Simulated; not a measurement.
# Calculated records

Some values are withheld and marked by numbers in brackets.

```xyz
2
Lattice="4.206 0.000 0.000 -2.103 3.643 0.000 0.000 0.000 27.260" Properties=species:S:1:pos:R:3 subject="Bi monolayer: phonons and vibrational spectra" method="DFT LDA, scalar-relativistic, plane waves, PAW" program="unnamed code" settings_of_one_run="cutoff 420 eV, 9×9×1 k-mesh, 3×3×1 q-mesh, fixed occupations" cost="4 runs, 5.3 min in all on 8 threads of Arm Neoverse V2, shared host (the runs of this entry)" notes="Values taken over the cell’s volume include its vacuum. The program’s warnings: symmetry narrowed by fft grid. In a sheet or slab the interpolated bending branch near Γ is rough, since the rotational sum rule isn’t imposed. Spin-orbit coupling is left out, which can matter for the heavy elements here. The starting cell was built on a prototype and not taken from a measurement. These are harmonic frequencies at zero temperature: anharmonic shifts, linewidths and thermal expansion are left out." space_group_after_relaxation_within_0p01_a="P-3m1" area_per_atom="7.66 Å²" gap_on_the_k_mesh="0.570 eV" highest_optical_mode_at_the_zone_centre_no_lo_to_term="148 cm⁻¹" lowest_optical_zone_centre_mode="[1]" largest_born_charge_third_of_the_trace="0 e" lowest_mode_on_the_q_mesh_acoustic_modes_at_gamma_apart="12.9 cm⁻¹" highest_frequency_on_the_path_or_at_a_solved_wavevector="148 cm⁻¹" zero_point_energy_per_atom="13.6 meV" heat_capacity_at_300_k="24.5 J/(mol atoms K)" vibrational_entropy_at_300_k="60.3 J/(mol atoms K)" imaginary_modes_on_the_3x3x1_q_mesh="none"
Bi    0.000    2.429   10.858
Bi    2.103    1.214    9.142
```

**Question.** What are the withheld values?

[1] lowest optical zone-centre mode (Bi monolayer): 119 cm⁻¹. The optical modes at Γ span 119 to 148 cm⁻¹.

[Logs are printed without paths, hosts, clocks, repeated set-up lines and the standing remarks that a program may print on its own settings, such as how far it seeks lower states.]

[Hosts, paths, dates, database ids (printed as entryN), source tags and the programs' standing remarks are cut or masked in the printed files.]
